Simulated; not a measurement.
# Relaxing (14,0) carbon nanotube (168 atoms)

How does (14,0) carbon nanotube (168 atoms) relax, and what do bonds, charges and levels look like afterwards?

Main program and level: unnamed code; Kohn-Sham DFT, r2SCAN+D3(BJ), PAW (set soft_2), plane waves.

## (1) The starting structure

The cell holds 168 atoms: 168 C. Cell: a = 22.963 Å, b = 22.963 Å, c = 12.566 Å, α = 90.0°, β = 90.0°, γ = 90.0°. It derives from C (graphene). Graphene sheet (a = 2.46 Å) rolled into a (14,0) tube of diameter 10.96 Å, 3 periods, 12 Å of vacuum; minimised with a classical potential (one cell length free). Vacuum lies along a and b. The structure repeats along c.

Limits known from the start: Only the Γ point is sampled, in a cell whose periodic width is 13 Å.

## (2) Single point at the start

The forces at the start show how far the geometry lies from a minimum of this functional.

The input, input.yaml:

```yaml
crystal:
  lattice:
    - [22.96259, 0.0, 0.0]
    - [0.0, 22.96259, 0.0]
    - [0.0, 0.0, 12.56601]
  atoms:
    - { symbol: C, position: [0.73649, 0.5, 0.11964] }
    - { symbol: C, position: [0.73056, 0.55262, 0.06426] }
    - { symbol: C, position: [0.71307, 0.60261, 0.11964] }
    - { symbol: C, position: [0.6849, 0.64745, 0.06426] }
    - { symbol: C, position: [0.73056, 0.55262, 0.28631] }
    - { symbol: C, position: [0.71307, 0.60261, 0.23093] }
    - { symbol: C, position: [0.64745, 0.6849, 0.11964] }
    - { symbol: C, position: [0.60261, 0.71307, 0.06426] }
    - { symbol: C, position: [0.6849, 0.64745, 0.28631] }
    - { symbol: C, position: [0.64745, 0.6849, 0.23093] }
    - { symbol: C, position: [0.55262, 0.73056, 0.11964] }
    - { symbol: C, position: [0.5, 0.73649, 0.06426] }
    - { symbol: C, position: [0.60261, 0.71307, 0.28631] }
    - { symbol: C, position: [0.55262, 0.73056, 0.23093] }
    - { symbol: C, position: [0.44738, 0.73056, 0.11964] }
    - { symbol: C, position: [0.39739, 0.71307, 0.06426] }
    - { symbol: C, position: [0.5, 0.73649, 0.28631] }
    - { symbol: C, position: [0.44738, 0.73056, 0.23093] }
    - { symbol: C, position: [0.35255, 0.6849, 0.11964] }
    - { symbol: C, position: [0.3151, 0.64745, 0.06426] }
    - { symbol: C, position: [0.39739, 0.71307, 0.28631] }
    - { symbol: C, position: [0.35255, 0.6849, 0.23093] }
    - { symbol: C, position: [0.28693, 0.60261, 0.11964] }
    - { symbol: C, position: [0.26944, 0.55262, 0.06426] }
    - { symbol: C, position: [0.3151, 0.64745, 0.28631] }
    - { symbol: C, position: [0.28693, 0.60261, 0.23093] }
    - { symbol: C, position: [0.26351, 0.5, 0.11964] }
    - { symbol: C, position: [0.26944, 0.44738, 0.06426] }
    - { symbol: C, position: [0.26944, 0.55262, 0.28631] }
    - { symbol: C, position: [0.26351, 0.5, 0.23093] }
    - { symbol: C, position: [0.28693, 0.39739, 0.11964] }
    - { symbol: C, position: [0.3151, 0.35255, 0.06426] }
    [... 130 atom lines left out ...]
    - { symbol: C, position: [0.71307, 0.39739, 0.78631] }
    - { symbol: C, position: [0.73056, 0.44738, 0.73093] }
    - { symbol: C, position: [0.6849, 0.35255, 0.95297] }
    - { symbol: C, position: [0.71307, 0.39739, 0.89759] }
    - { symbol: C, position: [0.73056, 0.44738, 0.95297] }
    - { symbol: C, position: [0.73649, 0.5, 0.89759] }
kpoints:
  mp_grid: { grid: [1, 1, 1] }
hamiltonian:
  xc: r2scan
  dispersion: d3bj
scf:
  occupations: { method: gaussian, width: 0.025 }
output:
  forces: true
```

Launch:

```console
> dft run input.yaml --threads 8 --pin off --max-ram 15872MiB --backend cpu --events-out ev --progress --plain --runs-dir out
```

Numbers of over 12 decimals in the logs are rounded to 6 here.

Log:

```text
Warning: the atoms were moved onto the symmetric positions of the space group found under crystal.symmetry.tolerance 1.0e-5 (fractional; no operation is sought that the atoms, as they stand in a round, miss by more than twice it, and no atom is moved by as much as it), and the run uses the moved positions. [...]
Warning: the engine holds no damping parameters fitted to this dispersion correction and functional, so the run takes those fitted to r2scan beside the three-body term, which d3bj leaves out (hamiltonian.dispersion, under Limitations)
Engine: dft, aarch64-unknown-linux-gnu
Pseudopotentials: kind: paw
Pseudopotential: C, paw, valence charge 4, recommended cutoff 500 eV (meta_gga), C.paw
[... 6 lines on functional and potentials left out ...]
Crystal: 168 atoms, lattice volume = 6625.813 Å³
Basis set: ecut = 500 eV, 168213 PW (Γ), exchange–correlation on 720×720×384 points (64 copies of the dense FFT grid, shifted against one another)
Bands: 504, of which v1, the nominal top of the filled ones, is band 336 counted from 1 (335 counted from 0)
Symmetry: 48 space group operations
Space group: P42/mmc (ITA 131), of the structure as read, at distance tolerance 1.9e-4 Å
k-points: 1
[... 4 lines on functional and potentials left out ...]
Initial density: superposition of atomic densities (neutral atoms: chi_scale 0, normalization atom), corrected by the library's trained network
Initial wavefunctions: pseudopotential atomic-orbital guess
Functional: x = r2scan, c = r2scan; τ floored in thin density (d = 2e-4 eV/Å³)
SCF iter   1: F=—  HF=-42263.088933 eV  |F-HF|=—  |Δ(HF+E_count)|=         —  Δρ=4.03e-3  dr2=7.72e-1  dr2_τ=3.85e1  ethr=1.77e-3  ⟨swp⟩=8.0  Hψ=2604  notcnv=0  defer=135
preconditioner: auto → Resta (q_TF=auto, 1.863 Å⁻¹)  ε∞=1.6  [insulator: Δε(μ)=0.778 eV  Ē_g=15.642 eV  σ=0.025 eV  W_gap=1.00  n_scr=718 (ndim 8)  ℏωp=11.8 eV  f_vac=0.741  D(μ)=0.00/eV (n_scr^D=0)  ε∞_Penn≈1.6  vacuum switching on, ρ_ref=1.8e-2 e/Å³]
SCF iter   2: F=—  HF=-42266.495041 eV  |F-HF|=—  |Δ(HF+E_count)|=    3.41e0  Δρ=2.46e-3  dr2=1.48e-1  dr2_τ=8.30e-3  ethr=1.15e-4  ⟨swp⟩=2.0  Hψ=920  notcnv=0  defer=164
SCF iter   3: F=—  HF=-42266.605020 eV  |F-HF|=—  |Δ(HF+E_count)|=   1.10e-1  Δρ=8.91e-4  dr2=2.10e-2  dr2_τ=2.34e-3  ethr=2.21e-5  ⟨swp⟩=2.0  Hψ=509  notcnv=0  defer=49
automatic band count: iteration 3 solves 389 bands in place of 504: the levels show a gap, and the empty bands left out lie too high to hold charge; the band table lists the bands solved (type scf.n_extra_bands for more)
SCF iter   4: F=—  HF=-42266.637304 eV  |F-HF|=—  |Δ(HF+E_count)|=   3.23e-2  Δρ=7.87e-5  dr2=3.97e-4  dr2_τ=1.14e-5  ethr=3.13e-6  ⟨swp⟩=2.0  Hψ=589  notcnv=0  defer=49
SCF iter   5: F=—  HF=-42266.637410 eV  |F-HF|=—  |Δ(HF+E_count)|=   1.06e-4  Δρ=2.50e-5  dr2=1.93e-5  dr2_τ=2.08e-6  ethr=5.91e-8  ⟨swp⟩=2.0  Hψ=676  notcnv=0  defer=49
SCF iter   6: F=—  HF=-42266.637440 eV  |F-HF|=—  |Δ(HF+E_count)|=   2.99e-5  Δρ=3.57e-6  dr2=4.35e-7  dr2_τ=3.00e-8  ethr=2.87e-9  ⟨swp⟩=2.0  Hψ=676  notcnv=0  defer=49
SCF iter   7: F=-42266.637440 eV  HF=-42266.637440 eV  |F-HF|=2.50e-8  |Δ(HF+E_count)|=   7.05e-7  Δρ=7.95e-7  dr2=4.40e-8  dr2_τ=2.06e-9  ethr=1.49e-11  ⟨swp⟩=4.0  Hψ=1401  notcnv=0
SCF 1 converged in 7 iterations: F = -42266.637440 eV  dr2 = 4.40e-8
  greatest PAW one-centre occupation: 0.695 electrons in one spin orbital (limit 2), on the C atom at site 156 (counted from 0), in its partial waves of l = 0
SCF converged after 7 iterations
Free energy (F): -42266.637440 eV
Harris-Foulkes:  -42266.637440 eV  (|F-HF|=2.50e-8)
Internal energy: -42266.637440 eV  (E = F + TS)
E sigma→0 (E₀):  -42266.637440 eV
Fermi energy:    -1.630395 eV
--- Per-component energies (eV) ---
  E_band       = -7827.500827
  E_kinetic    = 15475.444285
  E_local      = -284421.299146  (includes V_loc(G=0)·N_el)
  E_nonlocal   = 4579.441837
  E_hartree    = 134067.937581
  E_xc         = -7978.270035
  E_vxc        = -11064.805687  (∫ρ·V_xc dr)
  E_paw        = -16967.712411  (= ΣΔE_a)
  E_vpaw       = -1159.480724  (= ΣTr[D̂ρ^β])
  E_aug_tail   = 0.000935  (compensation charges beyond the density's cutoff)
  E_vtau       = 627.292227  (kinetic-family band-sum trace: ∫τ·v_τ [+ j·A + Jᵃ·Aᵃ] dr)
  E_ewald      = 112987.870884
  E_disp       = -5.889383  (pairwise vdW)
  E_core_change = -4.161988  (= ΣΔE_core)
  E_smearing   = -0.000000  (= −TS)
  E_closure    = -0.000000  (closes the sum)
  Σ components = -42266.637440   (vs F -42266.637440, Δ=0.00e0)
--- Forces (eV/Å), atoms counted from 1 ---
  atom   1  C      0.16642307     0.00000000    -0.01646169
  atom   2  C      0.16132765     0.04253543     0.01764304
  atom   3  C      0.15146560     0.06889029    -0.01802363
  atom   4  C      0.12693979     0.10691203     0.01805484
  atom   5  C      0.16132765     0.04253543    -0.01764304
  atom   6  C      0.15146560     0.06889029     0.01802363
  atom   7  C      0.10691203     0.12693979    -0.01805484
  atom   8  C      0.06889029     0.15146560     0.01802363
  atom   9  C      0.12693979     0.10691203    -0.01805484
  atom  10  C      0.10691203     0.12693979     0.01805484
  atom  11  C      0.04253543     0.16132765    -0.01764304
  atom  12  C      0.00000000     0.16642307     0.01646169
  atom  13  C      0.06889029     0.15146560    -0.01802363
  atom  14  C      0.04253543     0.16132765     0.01764304
[...]
atom 167  C      0.16132765    -0.04253543    -0.01764304
  atom 168  C      0.16642307    -0.00000000     0.01646169
  max |Σ_I F_I| component: 6.66e-16 eV/Å
```

It took 76 s on 8 threads of Arm Neoverse V2, shared host; peak memory 14 GiB; 9.7 min of CPU time.

Reading the cycles: dr2 is the Hartree energy of the density residual (eV), the measure of convergence; HF is the Harris–Foulkes estimate of the energy, which meets the free energy F at convergence.

The program notes that positions were snapped to a detected symmetry. Further notices: dispersion damping borrowed.

Numbers from this run:

```
free energy            : -42266.6374 eV
free energy per atom   : -251.5871 eV/atom
SCF cycles             : 7
r.m.s. force component : 0.09662 eV/Å
longest force          : 0.1678 eV/Å
Fermi energy           : -1.63 eV
```

The r.m.s. force component of 0.097 eV/Å sets the starting point.

Length of the force by element:

```
element  coordination  atoms  mean length of the force (eV/Å)  spread  least   most
      C           all    168                            0.167  3.0e-4  0.167  0.168
```

## (3) Relaxation

With the cell held, the atoms are moved downhill towards a nearby minimum.

Changes to input.yaml since step 2:

```diff
@@ -16 +16,4 @@
   forces: true
+relax:
+  f_tol: 0.05
+  max_steps: 53
```

Log:

```text
[...]
Crystal: 168 atoms, lattice volume = 6625.813 Å³
Basis set: ecut = 500 eV, 168213 PW (Γ), exchange–correlation on 720×720×384 points (64 copies of the dense FFT grid, shifted against one another)
Bands: 504, of which v1, the nominal top of the filled ones, is band 336 counted from 1 (335 counted from 0)
Symmetry: 48 space group operations
[...]
k-points: 1
[...]
SCF iter   1: F=—  HF=-42263.088950 eV  |F-HF|=—  |Δ(HF+E_count)|=         —  Δρ=4.03e-3  dr2=7.72e-1  dr2_τ=3.85e1  ethr=1.77e-3  ⟨swp⟩=8.0  Hψ=2604  notcnv=0  defer=135
[...]
SCF iter   6: F=-42266.637440 eV  HF=-42266.637440 eV  |F-HF|=6.68e-7  |Δ(HF+E_count)|=   1.51e-5  Δρ=3.57e-6  dr2=4.35e-7  dr2_τ=2.99e-8  ethr=2.87e-9  ⟨swp⟩=1.0  Hψ=1069  notcnv=0
SCF 1 converged in 6 iterations: F = -42266.637440 eV  dr2 = 4.35e-7
[...]
relax step   1: F+E_penalty+E_count = -42266.63744029 eV  Δ(F+E_penalty+E_count) = +0.000e0 eV  max|allowed force component| = 1.664e-1 eV/Å  Δτ_max = 0.0000 Å  (6 SCF iters, dr2 threshold 6.25e-5 eV, accepted)
[...]
iter 1 solved again at ethr=8.25e-4 eV; its pass at ethr=3.10e-3 eV (dr2=5.55e0 eV) is discarded
[...]
SCF iter   8: F=-42267.649022 eV  HF=-42267.649022 eV  |F-HF|=2.07e-9  |Δ(HF+E_count)|=   4.53e-7  Δρ=5.43e-7  dr2=2.02e-8  dr2_τ=2.61e-9  ethr=1.49e-11  ⟨swp⟩=5.0  Hψ=1651  notcnv=0
SCF 2 converged in 8 iterations: F = -42267.649022 eV  dr2 = 2.02e-8
[...]
relax step   2: F+E_penalty+E_count = -42267.64902159 eV  Δ(F+E_penalty+E_count) = -1.012e0 eV  max|allowed force component| = 4.276e-2 eV/Å  Δτ_max = 0.0579 Å  (8 SCF iters, accepted)
[...]
SCF iter   2: F=-42267.649022 eV  HF=-42267.649022 eV  |F-HF|=1.79e-9  |Δ(HF+E_count)|=   6.72e-9  Δρ=2.97e-7  dr2=4.89e-9  dr2_τ=2.98e-10  ethr=2.99e-12  ⟨swp⟩=3.0  Hψ=1097  notcnv=0
SCF 3 converged in 2 iterations: F = -42267.649022 eV  dr2 = 4.89e-9
[...]
SCF converged after 2 iterations
Free energy (F): -42267.649022 eV
[...]
Internal energy: -42267.649022 eV  (E = F + TS)
E sigma→0 (E₀):  -42267.649022 eV
Fermi energy:    -1.668096 eV
[...]
--- Forces (eV/Å), atoms counted from 1 ---
  atom   1  C      0.04274925    -0.00000000    -0.00259930
  atom   2  C      0.04100729     0.01180219     0.00349886
  atom   3  C      0.03917212     0.01672057    -0.00344978
  atom   4  C      0.03175784     0.02815028     0.00370484
  atom   5  C      0.04100729     0.01180219    -0.00349886
  atom   6  C      0.03917212     0.01672057     0.00344978
  atom   7  C      0.02815028     0.03175784    -0.00370484
  atom   8  C      0.01672057     0.03917212     0.00344978
  atom   9  C      0.03175784     0.02815028    -0.00370484
  atom  10  C      0.02815028     0.03175784     0.00370484
  atom  11  C      0.01180219     0.04100729    -0.00349886
  atom  12  C     -0.00000000     0.04274925     0.00259930
  atom  13  C      0.01672057     0.03917212    -0.00344978
  atom  14  C      0.01180219     0.04100729     0.00349886
[...]
atom 167  C      0.04100729    -0.01180219    -0.00349886
  atom 168  C      0.04274925    -0.00000000     0.00259930
  max |Σ_I F_I| component: 3.75e-16 eV/Å
--- Relaxed structure (2 steps of the walk, 2 accepted, 0 SCFs on fresh bases) ---
  F+E_penalty+E_count = -42267.64902159 eV   max|allowed force component| = 4.276e-2 eV/Å
  atoms:
    - { symbol: C, position: [0.739007, 0.5, 0.119512] }
    - { symbol: C, position: [0.733015, 0.553183, 0.064388] }
    - { symbol: C, position: [0.715339, 0.603702, 0.119512] }
    - { symbol: C, position: [0.686866, 0.649019, 0.064388] }
[...]
- { symbol: C, position: [0.739007, 0.5, 0.897722] }
```

It took 3 min on 8 threads; peak memory 13 GiB; 23 min of CPU time.

Relaxation path:

```
step  energy less that of the first step (eV)  largest force component (eV/Å)
   1                                   0.0000                          0.1664
   2                                  -1.0116                          0.0428
```

The run keeps the 48 symmetry operations that it works with, so distortions that break them were not tested.

The atoms that moved most (Å):

```
atom      dx      dy      dz  length
 C39  -0.013  -0.056  -0.002   0.058
 C33  -0.056  -0.013  -0.002   0.058
 C84  -0.056  -0.013   0.002   0.058
 C28  -0.056  -0.013   0.002   0.058
 C98  -0.013  -0.056   0.002   0.058
C154  -0.013  -0.056   0.002   0.058
C151  -0.013  -0.056  -0.002   0.058
 C89  -0.056  -0.013  -0.002   0.058
```

The relaxation changed the energy by -6.02 meV/atom, and atoms moved by 0.058 Å r.m.s., 0.058 Å at most.

## (4) Distances and neighbours after relaxation

Bonds before and after, by the cutoffs listed below:

```
pair  bonds before  bonds after  mean before (Å)  mean after (Å)  spread before (Å)  spread after (Å)
 C-C           252          252            1.400           1.408              0.001             0.004
```

Normalised to the volume that the atoms fill. Pair distribution function in bins of 0.2 Å:

```
r (Å)  total
 1.40   7.40
 1.60   0.00
 1.80   0.00
 2.00   0.00
 2.20   0.00
 2.40   5.10
 2.60   0.00
 2.80   1.90
 3.00   0.00
 3.20   0.00
 3.40   0.00
 3.60   0.74
 3.80   1.45
 4.00   0.00
 4.20   1.73
 4.40   0.00
 4.60   0.00
 4.80   1.30
 5.00   1.20
 5.20   0.00
 5.40   0.00
 5.60   0.49
 5.80   0.29
 6.00   0.27
 6.20   0.78
 6.40   0.99
 6.60   0.00
 6.80   0.43
```

Bonds by pair of elements; cutoffs follow the first minimum of g(r), held within bounds set by covalent radii, and pairs that aren't listed don't count as bonded:

```
pair A-B  cutoff (Å)  bonds  mean length (Å)  spread (Å)  shortest (Å)  B about A  A about B
     C-C        1.82    252             1.41       0.004          1.40          3          3
```

How many atoms have how many bonded neighbours:

```
element  mean    3
      C     3  168
```

Bond angles, per cent of each kind in bins of 5°:

```
angle (°)  C-C-C
  115–120  100.0
```

Bond angles (no mean is given where the spread exceeds 20°):

```
angle  count  mean (°)  spread (°)
C-C-C    504       120         0.2
```

Counting bonds as in the table, all C atoms have 3 bonded neighbours. The C-C-C angle averages 120° with a spread of 0.2°.

(Continued in part 2 of 2.)

[Logs are printed without paths, hosts, clocks, repeated set-up lines and the standing remarks that a program may print on its own settings, such as how far it seeks lower states.]

[Hosts, paths, dates, database ids (printed as entryN), source tags and the programs' standing remarks are cut or masked in the printed files.]
